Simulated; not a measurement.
## Bi2Te3 quintuple layer bilayer, AB: gap against applied field, fitted and tested on a withheld row

System: Bi2Te3 quintuple layer bilayer, AB, 6 Te and 4 Bi in the cell. Cell as run: a = 4.294, b = 4.294, c = 35.438 Å, angles 90.0, 90.0, 120.0°, 10 atoms. From the study “Bi2Te3 quintuple layer bilayer (AB) in a perpendicular field”.

Method: plane-wave DFT, PBEsol-D3(BJ), built-in PAW; response to a field along the normal, atoms held. The program's warnings: xc potential rough in thin density. Semilocal functionals give gaps that are too small, and excitons are not included. The field series itself is without spin-orbit coupling.

The smaller of the gaps on the path and on the k-mesh, counted as 0 under 0.03 eV.

Computed values, one withheld:

```csv
applied field (V/Å),gap (eV)
-0.25,0.5354
-0.03,0.5367
0,0.5367
0.03,0.5367
0.15,?
0.25,0.5354
```

What gap should the row at applied field = 0.15 V/Å hold? Fit a suitable law to the other rows.

**Law.** A field shifts band edges to first order where they sit on different layers and to second order through mixing, so the gap is fitted as a parabola in the field. In symbols, E_g = c0 + c1 F + c2 F², with gap in eV.

**Fit.** Least squares on 5 rows gives c0 = 0.536713, c1 = 0 and c2 = -0.020999.

```csv
applied field (V/Å),computed,fit,computed − fit
-0.25,0.5354,0.53540,0.00000
-0.03,0.5367,0.53669,0.00001
0,0.5367,0.53671,-0.00001
0.03,0.5367,0.53669,0.00001
0.25,0.5354,0.53540,0.00000
```

The linear term is 0 eV per V/Å and the quadratic one -0.021 eV per (V/Å)².

**Prediction.** At applied field = 0.15 V/Å the law predicts 0.53624 eV. The computed value is 0.5362 eV, within one unit of its last digit of the prediction. The row lies between fitted rows, so this is an interpolation. The miss is of the size of the rounding of the printed values.

Wall times in the study that this comes from, which may hold more runs than are used here (PBEsol-D3(BJ), Bi2Te3, 10 atoms, k-mesh 12×12×1, cutoff 420 eV), all on 4 threads of AMD EPYC 7R13 (Zen 3), shared host:

| run | runs | wall time |
| --- | --- | --- |
| SCF, bands and DOS | 2 | 2.4 min each |
| SCF and bands | 4 | 2.2 to 2.3 min each |

[Logs are printed without paths, hosts, clocks, repeated set-up lines and the standing remarks that a program may print on its own settings, such as how far it seeks lower states.]

[Hosts, paths, dates, database ids (printed as entryN), source tags and the programs' standing remarks are cut or masked in the printed files.]

[Maps of the electrostatic potential energy from the program leave out the sawtooth potential of an applied field or a dipole correction, so their vacuum need not be flat; planar profiles and work functions include it.]
